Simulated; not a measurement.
# Cl on Mo(100): change of the work function

Aim: the work function of Mo(100) at several coverages of Cl (hollow site), and the dipole that each adsorbate carries.

Program: an electronic-structure code. Level of theory: plane-wave DFT, PBE, built-in PAW. Results are calculated unless marked as measured.

This is a report of a sequence of runs, with most program output left out.

### 1. The starting structure

The cell holds 4 atoms: 4 Mo. Its edges and angles: a = 3.150 Å, b = 3.150 Å, c = 22.725 Å, α = 90.0°, β = 90.0°, γ = 90.0°. Vacuum lies along c.

### 2. The clean slab

The bare slab comes first, as the zero from which every change is counted. The two lowest layers are held at bulk places and the upper ones relax. The dipole correction removes the false field that a one-sided slab makes across the periodic vacuum, so each face gets a flat vacuum level of its own.

input.yaml

```yaml
crystal:
  lattice:
    - [3.15, 0.0, 0.0]
    - [0.0, 3.15, 0.0]
    - [0.0, 0.0, 22.725]
  atoms:
    - { symbol: Mo, position: [0.5, 0.5, 0.396039604] }
    - { symbol: Mo, position: [0.0, 0.0, 0.4653465347] }
    - { symbol: Mo, position: [0.5, 0.5, 0.5346534653] }
    - { symbol: Mo, position: [0.0, 0.0, 0.603960396] }
kpoints:
  mp_grid: { grid: [12, 12, 1] }
hamiltonian:
  xc: pbe
scf:
  occupations: { method: fermi_dirac, width: 0.1 }
  convergence: { dr2_threshold: 1.0e-08 }
efield:
  axis: 3
  dipole_correction: true
  ramp_position: 0.97
  ramp_width: 0.06
relax:
  f_tol: 0.02
  max_steps: 60
  constraints: [{ sites: [0, 1] }]
output:
  write_potential: true
  write_density: true
  volumetric_format: npy
```

Command:

```console
> dft run input.yaml --threads 4 --pin off --max-ram 16384MiB --backend cpu --events-out ev --progress --plain --runs-dir out
```

Elapsed: 19 s, on 4 threads of Arm Neoverse V1, shared host; peak memory 0.56 GiB; 71 s of CPU time.

Relaxation path:

| step | energy less that of the first step (eV) | largest force component (eV/Å) |
| --- | --- | --- |
| 1 | 0.0000 | 1.5631 |
| 2 | -0.0998 | 1.2124 |
| 3 | -0.1634 | 0.0307 |
| 4 | -0.1635 | 0.0155 |

Forces are held to the 8 operations that the run works with; a distortion that breaks them can't arise in this run.

The atoms that moved most (Å):

```
atom     dx     dy      dz  length
 Mo4  0.000  0.000  -0.126   0.126
 Mo3  0.000  0.000   0.067   0.067
```

Final coordinates:

```xyz
4
Lattice="3.1500 0.0000 0.0000 0.0000 3.1500 0.0000 0.0000 0.0000 22.7250" Properties=species:S:1:pos:R:3
Mo    1.5750    1.5750    9.0000
Mo    0.0000    0.0000   10.5750
Mo    1.5750    1.5750   12.2170
Mo    0.0000    0.0000   13.5988
```

This step gave:

```
energy at zero smearing        : -19819.9138 eV
work function, upper face      : 3.830 eV
work function, lower face      : 3.861 eV
dipole along the normal        : 0.001665 e·Å
step between the vacuum levels : -0.03036 eV
```

Running mean over 1.575 Å of the planar mean; the ramp of the sawtooth is left out. Table of electron's electrostatic potential energy less the Fermi level by z:

```
z (Å)  electron's electrostatic potential energy less the Fermi level (eV)
    3                                                                 3.86
    4                                                                 3.86
    5                                                                 3.85
    6                                                                 3.78
    7                                                                 3.14
    8                                                                -2.54
    9                                                                -11.4
   10                                                                -12.3
   11                                                                -12.1
   12                                                                -12.7
   13                                                                -14.4
   14                                                                -9.24
   15                                                                 1.07
   16                                                                 3.54
   17                                                                 3.80
   18                                                                 3.83
   19                                                                 3.83
```

The relaxation took 4 steps and lowered the energy by 0.16 eV; the largest force on the free atoms ends at 0.015 eV/Å.

The work function of the upper face is 3.83 eV.

### 3. The covered slab, k-mesh 4×4×1, coverage 0.111 ML

System of this step: Cl/Mo(100). The cell holds 37 atoms: 36 Mo and 1 Cl. Its edges and angles: a = 9.450 Å, b = 9.450 Å, c = 24.010 Å, α = 90.0°, β = 90.0°, γ = 90.0°. Vacuum lies along c.

The clean slab as it ended is repeated in the plane and the adsorbate is set on one face; the cell's size fixes the coverage, and the k-mesh shrinks with it to keep the sampling density about even. Adsorbate and upper layers relax, since the dipole depends on the height.

input.yaml

```yaml
crystal:
  lattice:
    - [9.45, 0.0, 0.0]
    - [0.0, 9.45, 0.0]
    - [0.0, 0.0, 24.0100287647]
  atoms:
    - { symbol: Mo, position: [0.1666666667, 0.1666666667, 0.374843366] }
    - { symbol: Mo, position: [0.0, 0.0, 0.4404409551] }
    - { symbol: Mo, position: [0.1666666667, 0.1666666667, 0.5088278717] }
    - { symbol: Mo, position: [0.0, 0.0, 0.5663815071] }
    - { symbol: Mo, position: [0.1666666667, 0.5, 0.374843366] }
    - { symbol: Mo, position: [0.0, 0.3333333333, 0.4404409551] }
    - { symbol: Mo, position: [0.1666666667, 0.5, 0.5088278717] }
    - { symbol: Mo, position: [0.0, 0.3333333333, 0.5663815071] }
[... 25 atom lines left out ...]
    - { symbol: Mo, position: [0.6666666667, 0.6666666667, 0.4404409551] }
    - { symbol: Mo, position: [0.8333333333, 0.8333333333, 0.5088278717] }
    - { symbol: Mo, position: [0.6666666667, 0.6666666667, 0.5663815071] }
    - { symbol: Cl, position: [0.1666666667, 0.1666666667, 0.625156634] }
kpoints:
  mp_grid: { grid: [4, 4, 1] }
hamiltonian:
  xc: pbe
scf:
  occupations: { method: fermi_dirac, width: 0.1 }
  convergence: { dr2_threshold: 1.0e-08 }
efield:
  axis: 3
  dipole_correction: true
  ramp_position: 0.97
  ramp_width: 0.06
relax:
  f_tol: 0.02
  max_steps: 60
  constraints:
    - { sites: [0, 1, 4, 5, 8, 9, 12, 13, 16, 17, 20, 21, 24, 25, 28, 29, 32, 33] }
output:
  write_potential: true
  write_density: true
  volumetric_format: npy
```

Wall time 18 min (4 threads); peak memory 11 GiB; 69 min of CPU time.

This run has no spin polarisation although its electron count is odd.

The steps of the relaxation:

```
step  energy less that of the first step (eV)  largest force component (eV/Å)
   1                                   0.0000                          1.0400
   2                                  -0.3067                          0.3337
   3                                  -0.3582                          0.8938
   4                                  -0.4051                          0.1168
   5                                  -0.4078                          0.0697
   6                                  -0.4090                          0.0222
   7                                  -0.4093                          0.0035
```

Forces are held to the 8 operations that the run works with; a distortion that breaks them can't arise in this run.

The atoms that moved most (Å):

```
atom      dx      dy      dz  length
Cl37   0.000   0.000   0.312   0.312
Mo20  -0.102  -0.102   0.049   0.152
Mo16  -0.102   0.102   0.049   0.152
 Mo8   0.102  -0.102   0.049   0.152
 Mo4   0.102   0.102   0.049   0.152
 Mo3   0.000   0.000  -0.119   0.119
Mo28   0.000  -0.064  -0.006   0.064
Mo12  -0.064   0.000  -0.006   0.064
```

Final coordinates:

```
Mo Cl
1.0
     9.45000    0.00000    0.00000
     0.00000    9.45000    0.00000
     0.00000    0.00000   24.01003
Mo Cl
36 1
Direct
  0.16667 0.16667 0.37484
  0.00000 0.00000 0.44044
  0.16667 0.16667 0.50387
  0.01077 0.01077 0.56841
  0.16667 0.50000 0.37484
  0.00000 0.33333 0.44044
  0.16667 0.50051 0.50899
  0.01077 0.32257 0.56841
  0.16667 0.83333 0.37484
  0.00000 0.66667 0.44044
  0.16667 0.83282 0.50899
  0.99326 0.66667 0.56614
  0.50000 0.16667 0.37484
  0.33333 0.00000 0.44044
  0.50051 0.16667 0.50899
  0.32257 0.01077 0.56841
  0.50000 0.50000 0.37484
  0.33333 0.33333 0.44044
  0.49944 0.49944 0.50884
  0.32257 0.32257 0.56841
  0.50000 0.83333 0.37484
  0.33333 0.66667 0.44044
  0.49944 0.83390 0.50884
  0.34007 0.66667 0.56614
  0.83333 0.16667 0.37484
  0.66667 0.00000 0.44044
  0.83282 0.16667 0.50899
  0.66667 0.99326 0.56614
  0.83333 0.50000 0.37484
  0.66667 0.33333 0.44044
  0.83390 0.49944 0.50884
  0.66667 0.34007 0.56614
  0.83333 0.83333 0.37484
  0.66667 0.66667 0.44044
  0.83390 0.83390 0.50884
  0.66667 0.66667 0.56567
  0.16667 0.16667 0.63815
```

Numbers from this step:

* energy at zero smearing: -179461.7975 eV
* work function, upper face: 3.901 eV
* work function, lower face: 3.863 eV
* dipole along the normal: -0.01861 e·Å
* step between the vacuum levels: 0.03772 eV

Running mean over 1.575 Å of the planar mean; the ramp of the sawtooth is left out. The electron's electrostatic potential energy less the Fermi level by z:

```csv
z (Å),electron's electrostatic potential energy less the Fermi level (eV)
3.0,3.86
3.5,3.86
4.0,3.86
4.5,3.86
5.0,3.85
5.5,3.83
6.0,3.78
6.5,3.62
7.0,3.14
7.5,1.62
8.0,-2.53
8.5,-8.11
9.0,-11.4
9.5,-12.1
10.0,-12.3
10.5,-12.4
11.0,-12.2
11.5,-12.2
12.0,-12.7
12.5,-13.8
13.0,-14.2
13.5,-12.9
14.0,-9.57
14.5,-4.37
15.0,0.101
15.5,2.05
16.0,2.97
16.5,3.56
17.0,3.82
17.5,3.88
18.0,3.90
18.5,3.90
19.0,3.90
19.5,3.90
20.0,3.90
20.5,3.90
21.0,3.90
```

The relaxation took 7 steps and lowered the energy by 0.41 eV; the largest force on the free atoms ends at 0.0035 eV/Å.

The covered face has 3.90 eV, +0.07 eV against the clean one; the bare back face has moved by +0.00 eV, a measure of how thin the slab is.

### 4. Adsorbate added, k-mesh 6×6×1, coverage 0.25 ML

System of this step: Cl/Mo(100). The cell holds 17 atoms: 16 Mo and 1 Cl. Cell: a = 6.300 Å, b = 6.300 Å, c = 24.010 Å, α = 90.0°, β = 90.0°, γ = 90.0°. Vacuum lies along c.

Another coverage, to see how the dipoles act on each other as their distance changes.

input.yaml

```yaml
crystal:
  lattice:
    - [6.3, 0.0, 0.0]
    - [0.0, 6.3, 0.0]
    - [0.0, 0.0, 24.0100287647]
  atoms:
    - { symbol: Mo, position: [0.25, 0.25, 0.374843366] }
    - { symbol: Mo, position: [0.0, 0.0, 0.4404409551] }
    - { symbol: Mo, position: [0.25, 0.25, 0.5088278717] }
    - { symbol: Mo, position: [0.0, 0.0, 0.5663815071] }
    - { symbol: Mo, position: [0.25, 0.75, 0.374843366] }
    - { symbol: Mo, position: [0.0, 0.5, 0.4404409551] }
    - { symbol: Mo, position: [0.25, 0.75, 0.5088278717] }
    - { symbol: Mo, position: [0.0, 0.5, 0.5663815071] }
    - { symbol: Mo, position: [0.75, 0.25, 0.374843366] }
    - { symbol: Mo, position: [0.5, 0.0, 0.4404409551] }
    - { symbol: Mo, position: [0.75, 0.25, 0.5088278717] }
    - { symbol: Mo, position: [0.5, 0.0, 0.5663815071] }
    - { symbol: Mo, position: [0.75, 0.75, 0.374843366] }
    - { symbol: Mo, position: [0.5, 0.5, 0.4404409551] }
    - { symbol: Mo, position: [0.75, 0.75, 0.5088278717] }
    - { symbol: Mo, position: [0.5, 0.5, 0.5663815071] }
    - { symbol: Cl, position: [0.25, 0.25, 0.625156634] }
kpoints:
  mp_grid: { grid: [6, 6, 1] }
hamiltonian:
  xc: pbe
scf:
  occupations: { method: fermi_dirac, width: 0.1 }
  convergence: { dr2_threshold: 1.0e-08 }
efield:
  axis: 3
  dipole_correction: true
  ramp_position: 0.97
  ramp_width: 0.06
relax:
  f_tol: 0.02
  max_steps: 60
  constraints: [{ sites: [0, 1, 4, 5, 8, 9, 12, 13] }]
output:
  dos: { projected: true, e_range: [-8, 4] }
  write_potential: true
  write_density: true
  volumetric_format: npy
  elf: true
```

Elapsed: 4.2 min, on 4 threads; peak memory 3.3 GiB.

Step by step:

```
step  energy less that of the first step (eV)  largest force component (eV/Å)
   1                                   0.0000                          0.9922
   2                                  -0.2567                          0.4401
   3                                  -0.3600                          0.9150
   4                                  -0.3869                          0.1167
   5                                  -0.3896                          0.0396
   6                                  -0.3900                          0.0039
```

The run keeps the 8 symmetry operations that it works with, so distortions that break them were not tested.

The atoms that moved most (Å):

| atom | dx | dy | dz | length |
| --- | --- | --- | --- | --- |
| Cl17 | 0.000 | 0.000 | 0.350 | 0.350 |
| Mo4 | 0.114 | 0.114 | 0.029 | 0.163 |
| Mo12 | -0.114 | 0.114 | 0.029 | 0.163 |
| Mo8 | 0.114 | -0.114 | 0.029 | 0.163 |
| Mo16 | -0.114 | -0.114 | 0.029 | 0.163 |
| Mo3 | 0.000 | 0.000 | -0.140 | 0.140 |
| Mo15 | 0.000 | 0.000 | 0.053 | 0.053 |
| Mo11 | 0.000 | 0.000 | -0.014 | 0.014 |

The relaxed structure:

```xyz
17
Lattice="6.3000 0.0000 0.0000 0.0000 6.3000 0.0000 0.0000 0.0000 24.0100" Properties=species:S:1:pos:R:3
Mo    1.5750    1.5750    9.0000
Mo    0.0000    0.0000   10.5750
Mo    1.5750    1.5750   12.0768
Mo    0.1136    0.1136   13.6278
Mo    1.5750    4.7250    9.0000
Mo    0.0000    3.1500   10.5750
Mo    1.5750    4.7250   12.2033
Mo    0.1136    3.0364   13.6278
Mo    4.7250    1.5750    9.0000
Mo    3.1500    0.0000   10.5750
Mo    4.7250    1.5750   12.2033
Mo    3.0364    0.1136   13.6278
Mo    4.7250    4.7250    9.0000
Mo    3.1500    3.1500   10.5750
Mo    4.7250    4.7250   12.2695
Mo    3.0364    3.0364   13.6278
Cl    1.5750    1.5750   15.3604
```

This step gave:

```yaml
energy_at_zero_smearing: -80362.2022 eV
work_function_upper_face: 4.199 eV
work_function_lower_face: 3.877 eV
dipole_along_the_normal: -0.07068 e·Å
step_between_the_vacuum_levels: 0.3222 eV
```

The density of states has structure finer than the step of the table below, so its rows give means over 0.5 eV, whole bins alone (the curve runs from -8 to 1.8 eV). Peaks (eV: height): -5.68: 47.9, -2.98: 43.7, -2.86: 43.6, -0.63: 42.8, -0.45: 45.9, 1.53: 40.1, 1.68: 45.3.

The density of states by energy, zero at the Fermi level; means over each step:

```csv
energy (eV),density of states (states/eV a cell)
-7.0,0
-6.5,0.00951
-6.0,4.05
-5.5,8.03
-5.0,2.53
-4.5,8.79
-4.0,15.9
-3.5,15.5
-3.0,27.4
-2.5,22.3
-2.0,19.7
-1.5,16.8
-1.0,17.7
-0.5,29.1
0.0,18.9
0.5,15.5
1.0,16.6
1.5,28.2
```

Projected DOS per atom over height of the atomic layer and energy from the Fermi level. Layers: Mo4 Mo4 Mo4 Mo4 Cl from below.

Ten even steps from '0' (0.0 states/eV) to '9' (6.9 states/eV), each cell a mean:
```
32220
21110
21010
10010
41120
31130
11120
11110
11110
12210
13210
12110
01200
01100
00000
00000
00009
00003
00000
00000
00000
00000
```
Columns: height of the atomic layer (Å) from 9 to 15.4 (not evenly spaced); rows upwards: energy from the Fermi level (eV) from -7.96 to 1.75.

ELF in the ca plane at fractional y = 0.250, with atoms of Mo and Cl within 0.2 Å of it. It is the smooth field of the valence electrons, not physical close to the nuclei.

Ten even steps from '0' (0.00) to '9' (0.89), each cell a mean:
```
01122222344444322344433211000000000000000000
00111233334443233334543210000000000000000000
00001577743432577633454310000000000000000000
00001675752332665741344321000000000000000000
00001675752332675741344321000000000000000000
00001477743442577633454310000000000000000000
00111233334443223234543210000000000000000000
01122222344444322344432211000000000000000000
01223333444444433454332234321000000000000000
01111222234443211244323688764100000000000000
00011366533542455434225999986310000000000000
00001687752423777722237978998520000000000000
00002674752323755721138845998520000000000000
00001687752433777722237978998520000000000000
00011356533542455434325899986310000000000000
01112222234443211344323678763100000000000000
01223333444444433454332234321000000000000000
```
Columns run along c (16.0 Å, from fractional 0.27 to 0.94 of the cell), rows up along a (6.3 Å). Atoms in or near the plane, at fractional coordinates: Mo at (0.37, 0.25), Mo at (0.50, 0.25), Mo at (0.37, 0.75), Mo at (0.51, 0.75), Cl at (0.64, 0.25).

Electrostatic potential energy in the ca plane at fractional y = 0.250, with atoms of Mo and Cl within 0.2 Å of it. With pseudopotentials it is smooth inside the atoms' cores, unlike the true potential.

Ten even steps from '0' (-65 eV) to '9' (7 eV), each cell a mean:
```
99999999999999999999999999999999999999999999
99999876789999866789999999999999999999999999
99998621268998521379999999999999999999999999
99998400048997200058999999999999999999999999
99998400048997200058999999999999999999999999
99998621268998521379999999999999999999999999
99999876789999876789999999999999999999999999
99999999999999999999999999999999999999999999
99999999999999999999999999999999999999999999
99999988899999888899999999999999999999999999
99999753579998644689999766899999999999999999
99998510148996200279998422589999999999999999
99997300038996100169997311489999999999999999
99998510158996200279998422589999999999999999
99999753579998644689999766899999999999999999
99999988899999888899999999999999999999999999
99999999999999999999999999999999999999999999
```
Columns run along c (16.0 Å, from fractional 0.27 to 0.94 of the cell; values clipped at the 3rd and 97th percentile), rows up along a (6.3 Å). Atoms in or near the plane, at fractional coordinates: Mo at (0.37, 0.25), Mo at (0.50, 0.25), Mo at (0.37, 0.75), Mo at (0.51, 0.75), Cl at (0.64, 0.25).

Valence density in the ca plane at fractional y = 0.250, with atoms of Mo and Cl within 0.2 Å of it. It is the smooth field of the valence electrons, not physical close to the nuclei.

Ten steps, logarithmic in the rise over the least value, from '0' (0.0 e/Å³) to '9' (6.5 e/Å³), each cell a mean:
```
00001233333333333333332110000000000000000000
00012356543333455543321100000000000000000000
00013689864334689853221100000000000000000000
00013799974334899963221100000000000000000000
00013799974334899963221100000000000000000000
00013589864334688853221100000000000000000000
00012355543333455543322100000000000000000000
00001233333333333333332110000000000000000000
00001223333333333333332221100000000000000000
00011234433333444443333344310000000000000000
00012477754334677643334566531000000000000000
00013699974335899853335666642000000000000000
00013799974336999853235655752100000000000000
00013699974335899853335666642000000000000000
00012477753334677643334566531000000000000000
00011234433333444443333343310000000000000000
00001223333333333333332221100000000000000000
```
Columns run along c (16.0 Å, from fractional 0.27 to 0.94 of the cell), rows up along a (6.3 Å). Atoms in or near the plane, at fractional coordinates: Mo at (0.37, 0.25), Mo at (0.50, 0.25), Mo at (0.37, 0.75), Mo at (0.51, 0.75), Cl at (0.64, 0.25).

The relaxation took 6 steps and lowered the energy by 0.39 eV; the largest force on the free atoms ends at 0.0039 eV/Å.

By hand: a sheet of dipoles makes a step −p/(ε₀A) in the electron's potential. With e/ε₀ = 180.95 V·Å, p = -0.07068 e·Å and A = 39.69 Å², that is −180.95 × (-0.07068) / 39.69 = +0.322 eV, and the two vacuum levels of the run differ by +0.322 eV.

The covered face has 4.20 eV, +0.37 eV against the clean one; the bare back face has moved by +0.02 eV, a measure of how thin the slab is.

(Continued in part 2 of 2.)

[Logs are printed without paths, hosts, clocks, repeated set-up lines and the standing remarks that a program may print on its own settings, such as how far it seeks lower states.]

[Hosts, paths, dates, database ids (printed as entryN), source tags and the programs' standing remarks are cut or masked in the printed files.]

[Maps of the electrostatic potential energy from the program leave out the sawtooth potential of an applied field or a dipole correction, so their vacuum need not be flat; planar profiles and work functions include it.]

[The density of states shown here was stored with 400 of the rows of the run's finer table, so its peaks can read low, often by over a quarter, or be missed, and its means over a window can be off by a tenth or more.]
